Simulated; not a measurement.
# Site preference of a vacancy of Si in amorphous Si0.9Ge0.1 (71 atoms), part 3 of 4

Aim: make a vacancy of Si at several sites of amorphous Si0.9Ge0.1 (71 atoms), relax each, and compare their energies.

Kohn-Sham DFT, revPBE, PAW (set soft_2), plane waves.

The cell: 64 Si and 7 Ge. The quench rate of 100 K/ps far exceeds what a furnace or splat quench reaches. The network of bonds at the start is that of the classical potential that made the cell. Only the Γ point is sampled, in a cell whose shortest periodic width is 11 Å.

So far. Step 3 (Relaxation): The relaxation converged after 65 steps, 9.55 eV below its start, with a largest force component of 0.041 eV/Å. Step 5 (Vacancy of Si, site Si17): The relaxation converged after 11 steps, 1.16 eV below its start, with a largest force component of 0.043 eV/Å.

## 6. Vacancy of Si, site Si39

The site has 5 bonded neighbours (Si5) at 2.49 Å on average. 

input.yaml reads:

```yaml
crystal:
  lattice:
    - [11.4616, 0.0, 0.0]
    - [0.0, 11.4616, 0.0]
    - [0.0, 0.0, 11.4616]
  atoms:
    [... atom lines 1 to 35 left out ...]
    - { symbol: Si, position: [0.5194, 0.0312, 0.6957] }
    - { symbol: Si, position: [0.74304, 0.46528, 0.88715] }
    - { symbol: Si, position: [0.89954, 0.55174, 0.99889] }
    - { symbol: Si, position: [0.77208, 0.95723, 0.81323] }
    - { symbol: Si, position: [0.8163, 0.43886, 0.69255] }
    - { symbol: Si, position: [0.70663, 0.15115, 0.30967] }
    - { symbol: Si, position: [0.41245, 0.42673, 0.92976] }
    [... atom lines 43 to 70 left out ...]
kpoints:
  mp_grid: { grid: [1, 1, 1] }
hamiltonian:
  xc: revpbe
scf:
  occupations: { method: fermi_dirac, width: 0.025 }
output:
  forces: true
  eigenvalues: true
relax:
  f_tol: 0.05
  max_steps: 90
```

Started as:

```sh
dft run input.yaml --threads 4 --pin off --max-ram 8192MiB --backend cpu --events-out ev --progress --plain --runs-dir out
```

Numbers of over 12 decimals in the logs are rounded to 6 here.

Log:

```text
[...]
Crystal: 70 atoms, lattice volume = 1505.691 Å³
Basis set: ecut = 420 eV, 29423 PW (Γ), exchange–correlation on 160×160×160 points (8 copies of the dense FFT grid, shifted against one another)
Bands: 245, of which v1, the nominal top of the filled ones, is band 175 counted from 1 (174 counted from 0)
Symmetry: 1 space group operations
[...]
k-points: 1
[...]
SCF iter   1: F=—  HF=-70267.134226 eV  |F-HF|=—  |Δ(HF+E_count)|=         —  Δρ=4.44e-3  dr2=1.10e0  ethr=1.77e-3  ⟨swp⟩=6.0  Hψ=1071  notcnv=0  defer=27
[...]
SCF iter   7: F=—  HF=-70267.024523 eV  |F-HF|=—  |Δ(HF+E_count)|=   2.45e-5  Δρ=4.10e-5  dr2=7.22e-5  ethr=1.06e-7  ⟨swp⟩=2.0  Hψ=269  notcnv=0  defer=60
SCF iter   8: F=-70267.024504 eV  HF=-70267.024520 eV  |F-HF|=1.63e-5  |Δ(HF+E_count)|=   3.02e-6  Δρ=1.99e-5  dr2=2.16e-5  ethr=1.79e-8  ⟨swp⟩=14.0  Hψ=1366  notcnv=0
SCF 1 converged in 8 iterations: F = -70267.024504 eV  dr2 = 2.16e-5
[...]
relax step   1: F+E_penalty+E_count = -70267.02450418 eV  Δ(F+E_penalty+E_count) = +0.000e0 eV  max|allowed force component| = 8.450e-1 eV/Å  Δτ_max = 0.0000 Å  (8 SCF iters, dr2 threshold 6.25e-5 eV, accepted)
[...]
relax step   2: F+E_penalty+E_count = -70267.74779002 eV  Δ(F+E_penalty+E_count) = -7.233e-1 eV  max|allowed force component| = 7.312e-1 eV/Å  Δτ_max = 0.1978 Å  (7 SCF iters, dr2 threshold 4.46e-5 eV, accepted)
[...]
relax step   3: F+E_penalty+E_count = -70268.33109160 eV  Δ(F+E_penalty+E_count) = -5.833e-1 eV  max|allowed force component| = 6.853e-1 eV/Å  Δτ_max = 0.1951 Å  (6 SCF iters, dr2 threshold 3.34e-5 eV, accepted)
relax step   4: F+E_penalty+E_count = -70268.81780550 eV  Δ(F+E_penalty+E_count) = -4.867e-1 eV  max|allowed force component| = 4.076e-1 eV/Å  Δτ_max = 0.1950 Å  (6 SCF iters, dr2 threshold 1.00e-4 eV, accepted)
relax step   5: F+E_penalty+E_count = -70269.09854721 eV  Δ(F+E_penalty+E_count) = -2.807e-1 eV  max|allowed force component| = 3.964e-1 eV/Å  Δτ_max = 0.1954 Å  (5 SCF iters, dr2 threshold 5.88e-5 eV, accepted)
relax step   6: F+E_penalty+E_count = -70269.29807893 eV  Δ(F+E_penalty+E_count) = -1.995e-1 eV  max|allowed force component| = 3.653e-1 eV/Å  Δτ_max = 0.1958 Å  (6 SCF iters, dr2 threshold 5.56e-5 eV, accepted)
relax step   7: F+E_penalty+E_count = -70269.46305156 eV  Δ(F+E_penalty+E_count) = -1.650e-1 eV  max|allowed force component| = 1.835e-1 eV/Å  Δτ_max = 0.1952 Å  (5 SCF iters, dr2 threshold 1.00e-4 eV, accepted)
relax step   8: F+E_penalty+E_count = -70269.51694234 eV  Δ(F+E_penalty+E_count) = -5.389e-2 eV  max|allowed force component| = 4.176e-1 eV/Å  Δτ_max = 0.1949 Å  (7 SCF iters, dr2 threshold 8.49e-6 eV, accepted)
relax step   9: F+E_penalty+E_count = -70269.56144026 eV  Δ(F+E_penalty+E_count) = -4.450e-2 eV  max|allowed force component| = 1.008e-1 eV/Å  Δτ_max = 0.0992 Å  (5 SCF iters, dr2 threshold 4.40e-5 eV, accepted)
relax step  10: F+E_penalty+E_count = -70269.55817006 eV  Δ(F+E_penalty+E_count) = +3.270e-3 eV  max|allowed force component| = 2.205e-1 eV/Å  Δτ_max = 0.2000 Å  (9 SCF iters, rejected (line search))
relax step  11: F+E_penalty+E_count = -70269.58568961 eV  Δ(F+E_penalty+E_count) = -2.425e-2 eV  max|allowed force component| = 6.742e-2 eV/Å  Δτ_max = 0.0975 Å  (9 SCF iters, accepted)
relax step  12: F+E_penalty+E_count = -70269.60286736 eV  Δ(F+E_penalty+E_count) = -1.718e-2 eV  max|allowed force component| = 7.190e-2 eV/Å  Δτ_max = 0.0975 Å  (8 SCF iters, accepted)
relax step  13: F+E_penalty+E_count = -70269.61745409 eV  Δ(F+E_penalty+E_count) = -1.459e-2 eV  max|allowed force component| = 2.377e-1 eV/Å  Δτ_max = 0.1446 Å  (9 SCF iters, accepted)
relax step  14: F+E_penalty+E_count = -70269.63660892 eV  Δ(F+E_penalty+E_count) = -1.915e-2 eV  max|allowed force component| = 1.110e-1 eV/Å  Δτ_max = 0.0390 Å  (4 SCF iters, dr2 threshold 5.65e-5 eV, accepted)
relax step  15: F+E_penalty+E_count = -70269.66806499 eV  Δ(F+E_penalty+E_count) = -3.146e-2 eV  max|allowed force component| = 1.674e-1 eV/Å  Δτ_max = 0.1996 Å  (8 SCF iters, dr2 threshold 2.69e-6 eV, accepted)
relax step  16: F+E_penalty+E_count = -70269.68619835 eV  Δ(F+E_penalty+E_count) = -1.813e-2 eV  max|allowed force component| = 9.889e-2 eV/Å  Δτ_max = 0.0792 Å  (6 SCF iters, dr2 threshold 6.11e-6 eV, accepted)
relax step  17: F+E_penalty+E_count = -70269.71615918 eV  Δ(F+E_penalty+E_count) = -2.996e-2 eV  max|allowed force component| = 9.115e-2 eV/Å  Δτ_max = 0.1334 Å  (6 SCF iters, dr2 threshold 3.41e-6 eV, accepted)
relax step  18: F+E_penalty+E_count = -70269.76022946 eV  Δ(F+E_penalty+E_count) = -4.407e-2 eV  max|allowed force component| = 9.099e-2 eV/Å  Δτ_max = 0.1976 Å  (7 SCF iters, dr2 threshold 2.90e-6 eV, accepted)
relax step  19: F+E_penalty+E_count = -70269.76314940 eV  Δ(F+E_penalty+E_count) = -2.920e-3 eV  max|allowed force component| = 1.697e-1 eV/Å  Δτ_max = 0.1406 Å  (6 SCF iters, dr2 threshold 7.04e-6 eV, accepted)
relax step  20: F+E_penalty+E_count = -70269.78029924 eV  Δ(F+E_penalty+E_count) = -1.715e-2 eV  max|allowed force component| = 3.203e-2 eV/Å  Δτ_max = 0.0935 Å  (5 SCF iters, dr2 threshold 2.87e-5 eV, accepted)
[...]
relax step  21: F+E_penalty+E_count = -70269.78030238 eV  Δ(F+E_penalty+E_count) = -3.142e-6 eV  max|allowed force component| = 3.214e-2 eV/Å  Δτ_max = 0.0000 Å  (4 SCF iters, accepted)
SCF converged after 4 iterations
Free energy (F): -70269.780302 eV
[...]
Internal energy: -70269.780267 eV  (E = F + TS)
E sigma→0 (E₀):  -70269.780285 eV
Entropy (-TS):   -0.000036 eV (-0.001 meV/atom)
Fermi energy:    6.223039 eV
[...]
Σ components = -70269.780302   (vs F -70269.780302, Δ=0.00e0)
--- Forces (eV/Å), atoms counted from 1 ---
  atom   1  Si     0.03079174     0.00088401     0.00972529
  atom   2  Si     0.00038102    -0.00073674     0.00226312
  atom   3  Si    -0.00795343     0.00243702     0.00423912
  atom   4  Si    -0.00661542    -0.00244750     0.01155706
[...]
atom  70  Ge     0.00778149     0.00120992     0.01035845
  max |Σ_I F_I| component: 6.58e-5 eV/Å
--- Band table (eV) ---
[...]
--- Relaxed structure (21 steps of the walk, 20 accepted, 0 SCFs on fresh bases) ---
  F+E_penalty+E_count = -70269.78030238 eV   max|allowed force component| = 3.214e-2 eV/Å
  atoms:
    - { symbol: Si, position: [0.00383512, 0.632268, 0.833184] }
    - { symbol: Si, position: [0.459309, 0.797756, 0.520235] }
    - { symbol: Si, position: [0.048792, 0.355363, 0.219935] }
    - { symbol: Si, position: [0.556876, 0.555619, 0.941613] }
[...]
- { symbol: Ge, position: [0.695574, 0.960478, 0.366224] }
```

The job ended after 3.4 min (4 threads of Arm Neoverse V1, shared host; peak memory 1.5 GiB).

The relaxation converged after 21 steps, 2.76 eV below its start, with a largest force component of 0.032 eV/Å.

The surroundings of the place of the removed atom, after relaxation: 13 atoms, nearest first, with positions taken from that point. Atoms keep their numbers of the cell before the removal, where the removed atom was number 39.

```csv
atom,x,y,z,distance (Å),bonds
Si55,-0.18,1.75,-0.63,1.86,5
Si23,-0.85,1.07,1.79,2.26,4
Si21,-1.63,-0.01,-1.74,2.39,4
Si58,2.85,-0.38,-0.12,2.88,4
Si22,0.28,-2.47,1.62,2.97,4
Si26,2.29,2.01,-0.14,3.05,4
Si13,0.91,-0.25,2.92,3.06,5
Si11,-2.37,-2.30,-1.19,3.51,4
Ge65,2.37,-2.50,-1.41,3.72,4
Si46,1.07,2.22,-2.91,3.81,4
Si14,-0.59,-0.91,-3.66,3.82,4
Si49,-0.79,-3.80,-0.18,3.89,4
Si48,3.19,-0.74,2.21,3.95,4
```

The column of bonds counts only the pairs Si-Si within 2.83 Å, Si-Ge within 2.93 Å, Ge-Ge within 2.98 Å; other neighbours, such as metal atoms beside each other in a compound, aren't counted, and periodic images can show an atom twice.

The largest move is 0.98 Å, by Si17.

## 7. Vacancy of Si, site Si42

The site has 4 bonded neighbours (Si2Ge2) at 2.39 Å on average. 

input.yaml, the sections that differ from step 6:

```yaml
crystal:
  lattice:
    - [11.4616, 0.0, 0.0]
    - [0.0, 11.4616, 0.0]
    - [0.0, 0.0, 11.4616]
  atoms:
    [... atom lines 1 to 38 left out ...]
    - { symbol: Si, position: [0.12164, 0.14501, 0.75877] }
    - { symbol: Si, position: [0.77208, 0.95723, 0.81323] }
    - { symbol: Si, position: [0.8163, 0.43886, 0.69255] }
    - { symbol: Si, position: [0.41245, 0.42673, 0.92976] }
    - { symbol: Si, position: [0.02184, 0.58249, 0.49387] }
    - { symbol: Si, position: [0.53701, 0.14155, 0.19313] }
    - { symbol: Si, position: [0.23904, 0.34119, 0.49703] }
    [... atom lines 46 to 70 left out ...]
# kpoints, hamiltonian, scf, output, relax: as in step 6
```

Log:

```text
[...]
Crystal: 70 atoms, lattice volume = 1505.691 Å³
Basis set: ecut = 420 eV, 29423 PW (Γ), exchange–correlation on 160×160×160 points (8 copies of the dense FFT grid, shifted against one another)
Bands: 245, of which v1, the nominal top of the filled ones, is band 175 counted from 1 (174 counted from 0)
Symmetry: 1 space group operations
[...]
k-points: 1
[...]
SCF iter   1: F=—  HF=-70267.567643 eV  |F-HF|=—  |Δ(HF+E_count)|=         —  Δρ=4.09e-3  dr2=6.00e-1  ethr=1.77e-3  ⟨swp⟩=6.0  Hψ=1070  notcnv=0  defer=29
[...]
SCF iter   8: F=—  HF=-70267.508661 eV  |F-HF|=—  |Δ(HF+E_count)|=   4.37e-5  Δρ=4.39e-5  dr2=9.22e-5  ethr=1.06e-7  ⟨swp⟩=2.0  Hψ=254  notcnv=0  defer=59
SCF iter   9: F=-70267.508643 eV  HF=-70267.508653 eV  |F-HF|=9.83e-6  |Δ(HF+E_count)|=   7.52e-6  Δρ=1.95e-5  dr2=1.60e-5  ethr=1.79e-8  ⟨swp⟩=15.0  Hψ=1369  notcnv=0
SCF 1 converged in 9 iterations: F = -70267.508643 eV  dr2 = 1.60e-5
[...]
relax step   1: F+E_penalty+E_count = -70267.50864322 eV  Δ(F+E_penalty+E_count) = +0.000e0 eV  max|allowed force component| = 7.646e-1 eV/Å  Δτ_max = 0.0000 Å  (9 SCF iters, dr2 threshold 6.25e-5 eV, accepted)
[...]
relax step   2: F+E_penalty+E_count = -70268.10626509 eV  Δ(F+E_penalty+E_count) = -5.976e-1 eV  max|allowed force component| = 7.001e-1 eV/Å  Δτ_max = 0.1949 Å  (7 SCF iters, dr2 threshold 3.65e-5 eV, accepted)
[...]
relax step   3: F+E_penalty+E_count = -70268.52325918 eV  Δ(F+E_penalty+E_count) = -4.170e-1 eV  max|allowed force component| = 4.587e-1 eV/Å  Δτ_max = 0.1949 Å  (6 SCF iters, dr2 threshold 3.06e-5 eV, accepted)
relax step   4: F+E_penalty+E_count = -70268.79523329 eV  Δ(F+E_penalty+E_count) = -2.720e-1 eV  max|allowed force component| = 1.891e-1 eV/Å  Δτ_max = 0.1954 Å  (6 SCF iters, dr2 threshold 9.03e-5 eV, accepted)
relax step   5: F+E_penalty+E_count = -70268.93504760 eV  Δ(F+E_penalty+E_count) = -1.398e-1 eV  max|allowed force component| = 3.035e-1 eV/Å  Δτ_max = 0.2000 Å  (9 SCF iters, dr2 threshold 6.07e-6 eV, accepted)
relax step   6: F+E_penalty+E_count = -70269.13998256 eV  Δ(F+E_penalty+E_count) = -2.049e-1 eV  max|allowed force component| = 7.121e-1 eV/Å  Δτ_max = 0.1949 Å  (8 SCF iters, dr2 threshold 1.56e-5 eV, accepted)
relax step   7: F+E_penalty+E_count = -70269.49751045 eV  Δ(F+E_penalty+E_count) = -3.575e-1 eV  max|allowed force component| = 6.981e-1 eV/Å  Δτ_max = 0.1949 Å  (5 SCF iters, dr2 threshold 1.00e-4 eV, accepted)
relax step   8: F+E_penalty+E_count = -70269.79415694 eV  Δ(F+E_penalty+E_count) = -2.966e-1 eV  max|allowed force component| = 3.315e-1 eV/Å  Δτ_max = 0.1948 Å  (5 SCF iters, dr2 threshold 1.00e-4 eV, accepted)
relax step   9: F+E_penalty+E_count = -70270.06862254 eV  Δ(F+E_penalty+E_count) = -2.745e-1 eV  max|allowed force component| = 4.454e-1 eV/Å  Δτ_max = 0.1953 Å  (6 SCF iters, dr2 threshold 2.48e-5 eV, accepted)
relax step  10: F+E_penalty+E_count = -70270.29159171 eV  Δ(F+E_penalty+E_count) = -2.230e-1 eV  max|allowed force component| = 4.851e-1 eV/Å  Δτ_max = 0.1950 Å  (6 SCF iters, dr2 threshold 4.47e-5 eV, accepted)
relax step  11: F+E_penalty+E_count = -70270.42164997 eV  Δ(F+E_penalty+E_count) = -1.301e-1 eV  max|allowed force component| = 2.729e-1 eV/Å  Δτ_max = 0.1939 Å  (5 SCF iters, dr2 threshold 1.00e-4 eV, accepted)
relax step  12: F+E_penalty+E_count = -70270.46931094 eV  Δ(F+E_penalty+E_count) = -4.766e-2 eV  max|allowed force component| = 1.598e-1 eV/Å  Δτ_max = 0.1296 Å  (5 SCF iters, dr2 threshold 2.36e-5 eV, accepted)
relax step  13: F+E_penalty+E_count = -70270.48963832 eV  Δ(F+E_penalty+E_count) = -2.033e-2 eV  max|allowed force component| = 8.130e-2 eV/Å  Δτ_max = 0.0509 Å  (5 SCF iters, dr2 threshold 8.09e-6 eV, accepted)
relax step  14: F+E_penalty+E_count = -70270.49930337 eV  Δ(F+E_penalty+E_count) = -9.665e-3 eV  max|allowed force component| = 7.778e-2 eV/Å  Δτ_max = 0.0292 Å  (7 SCF iters, accepted)
relax step  15: F+E_penalty+E_count = -70270.50532034 eV  Δ(F+E_penalty+E_count) = -6.017e-3 eV  max|allowed force component| = 4.562e-2 eV/Å  Δτ_max = 0.0401 Å  (7 SCF iters, accepted)
[...]
relax step  16: F+E_penalty+E_count = -70270.50937057 eV  Δ(F+E_penalty+E_count) = -4.050e-3 eV  max|allowed force component| = 2.064e-2 eV/Å  Δτ_max = 0.0643 Å  (8 SCF iters, accepted)
SCF converged after 8 iterations
Free energy (F): -70270.509371 eV
[...]
Internal energy: -70270.509370 eV  (E = F + TS)
E sigma→0 (E₀):  -70270.509370 eV
Entropy (-TS):   -0.000001 eV (-0.000 meV/atom)
Fermi energy:    6.112386 eV
[...]
Σ components = -70270.509371   (vs F -70270.509371, Δ=0.00e0)
--- Forces (eV/Å), atoms counted from 1 ---
  atom   1  Si     0.00242660     0.00006470    -0.00490131
  atom   2  Si     0.00434504     0.00732968     0.00008500
  atom   3  Si     0.00021926    -0.00229264     0.00001560
  atom   4  Si     0.00143376     0.00098759    -0.00670483
[...]
atom  70  Ge    -0.00587655     0.00533711     0.02008170
  max |Σ_I F_I| component: 4.89e-5 eV/Å
--- Band table (eV) ---
[...]
--- Relaxed structure (16 steps of the walk, 16 accepted, 0 SCFs on fresh bases) ---
  F+E_penalty+E_count = -70270.50937057 eV   max|allowed force component| = 2.064e-2 eV/Å
  atoms:
    - { symbol: Si, position: [0.017387, 0.632647, 0.841373] }
    - { symbol: Si, position: [0.460556, 0.791046, 0.534732] }
    - { symbol: Si, position: [0.040789, 0.356385, 0.231761] }
    - { symbol: Si, position: [0.562072, 0.565253, 0.936506] }
[...]
- { symbol: Ge, position: [0.686171, 0.916264, 0.340416] }
```

Elapsed: 2.6 min, on 4 threads; peak memory 1.5 GiB.

The relaxation converged after 16 steps, 3.00 eV below its start, with a largest force component of 0.021 eV/Å.

## 8. Vacancy of Si, site Si8

The site has 4 bonded neighbours (Si4) at 2.37 Å on average. 

Input and log are left out; they have the form of those shown for this kind of step.

Run time: 2.7 min. Hardware: 4 threads of Arm Neoverse V1, shared host; peak memory 1.5 GiB.

The relaxation converged after 17 steps, 2.83 eV below its start, with a largest force component of 0.030 eV/Å.

## 9. Vacancy of Si, site Si3

The site has 4 bonded neighbours (Si3Ge) at 2.38 Å on average. 

Input and log are left out; they have the form of those shown for this kind of step.

Wall time 3.2 min (4 threads of Arm Neoverse V1, shared host); peak memory 1.5 GiB; 12 min of CPU time.

The relaxation converged after 20 steps, 2.68 eV below its start, with a largest force component of 0.043 eV/Å.

The surroundings of the place of the removed atom, after relaxation: 13 atoms, nearest first, with positions taken from that point. Atoms keep their numbers of the cell before the removal, where the removed atom was number 3.

```csv
atom,x,y,z,distance (Å),bonds
Si12,0.66,-0.63,-0.05,0.92,5
Si32,1.19,1.29,1.45,2.28,4
Si35,0.25,0.44,-2.23,2.29,4
Ge69,-1.55,-1.83,-0.09,2.40,4
Si53,1.98,-1.87,1.64,3.18,4
Si13,1.79,-2.24,-1.80,3.38,4
Si9,2.39,1.44,-2.01,3.44,4
Si38,-1.55,2.11,-2.53,3.64,4
Si23,0.03,-1.70,-3.32,3.73,4
Ge70,3.75,0.06,-0.44,3.77,3
Si46,2.27,-0.05,3.08,3.82,4
Si24,-2.13,-2.24,-2.39,3.91,4
Si44,-0.20,2.59,2.92,3.91,4
```

The column of bonds counts only the pairs Si-Si within 2.77 Å, Si-Ge within 2.88 Å, Ge-Ge within 2.98 Å; other neighbours, such as metal atoms beside each other in a compound, aren't counted, and periodic images can show an atom twice.

The largest move is 1.46 Å, by Si12.

(Continued in part 4 of 4.)

[Logs are printed without paths, hosts, clocks, repeated set-up lines and the standing remarks that a program may print on its own settings, such as how far it seeks lower states.]

[Hosts, paths, dates, database ids (printed as entryN), source tags and the programs' standing remarks are cut or masked in the printed files.]
